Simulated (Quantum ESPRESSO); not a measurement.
```
! title: The (110) face of zinc-blende BN (14-atom slab): surface electronic structure
! method: DFT, PBEsol, plane waves, ultrasoft GBRV pseudopotentials, scalar-relativistic
! program: Quantum ESPRESSO 7.5
! settings of one run: cutoff 544.2 eV, 10×8×1 k-mesh, fd occupations, smearing width 0.02 eV, gbrv-pbesol-1.5, 40 bands, photon energies (21.2, 60, 100, 1486.7, 5414.7) eV, gaussian fwhm 0.2 eV, lorentzian fwhm at zero 0.05 eV, lorentzian slope 0.05 eV per eV, sample temperature 77 K, light linear, emission gaussian fwhm 0.2 eV, emission angle 45 deg from the normal, DOS method Gaussian
! notes: The affinity uses the Kohn–Sham gap, which is too small, so the true affinity is lower and the true ionisation potential usually higher.
! ionisation potential: 6.68 eV
! electron affinity (Kohn–Sham): 4.48 eV
! states held at the top: -0.70 eV at X (47 % on each face)
CELL_PARAMETERS angstrom
2.55619 0.00000 0.00000
0.00000 3.61500 0.00000
0.00000 0.00000 21.96857
ATOMIC_POSITIONS crystal
N 0.50000 0.23278 0.67410
B 0.00000 0.04912 0.66443
B 0.50000 0.50002 0.61868
N 0.00000 0.74281 0.61771
B 0.00000 0.00000 0.55818
N 0.50000 0.25000 0.55818
B 0.50000 0.50000 0.50000
N 0.00000 0.75000 0.50000
B 0.00000 0.00000 0.44182
N 0.50000 0.25000 0.44182
B 0.50000 0.50002 0.38132
N 0.00000 0.74281 0.38229
B 0.00000 0.04912 0.33557
N 0.50000 0.23278 0.32590
```

Measured cost of this study's runs, whether or not they are used above (PBEsol, BN, 14 atoms, cutoff 544.2 eV), on shared hosts:

| program | run | k-mesh | hardware | wall time |
| --- | --- | --- | --- | --- |
| Quantum ESPRESSO's pw.x | relaxation of atoms | 8×6×1 | 4 MPI ranks of Arm Neoverse V1 | 5.3 min |
| Quantum ESPRESSO's pw.x | SCF | 10×8×1 | 4 MPI ranks of Arm Neoverse V1 | 66 s |
| Quantum ESPRESSO's pp.x and average.x | post-processing | 10×8×1 | 1 thread of Arm Neoverse V1 | 1.4 s |
| Quantum ESPRESSO's projwfc.x | projections | 10×8×1 | 4 MPI ranks of Arm Neoverse V1 | 1.7 s |
| Quantum ESPRESSO's pw.x | bands at fixed density | – | 4 MPI ranks of Arm Neoverse V1 | 36 s |

Each time is that of one step. Some steps read the files of earlier runs, which need not all be listed here.

[Logs are printed without paths, hosts, clocks, repeated set-up lines and the standing remarks that a program may print on its own settings, such as how far it seeks lower states.]

[Hosts, paths, dates, database ids (printed as entryN), source tags and the programs' standing remarks are cut or masked in the printed files.]

[Maps of the electrostatic potential energy from the unnamed code leave out the sawtooth potential of an applied field or a dipole correction, so their vacuum need not be flat; work functions include it.]
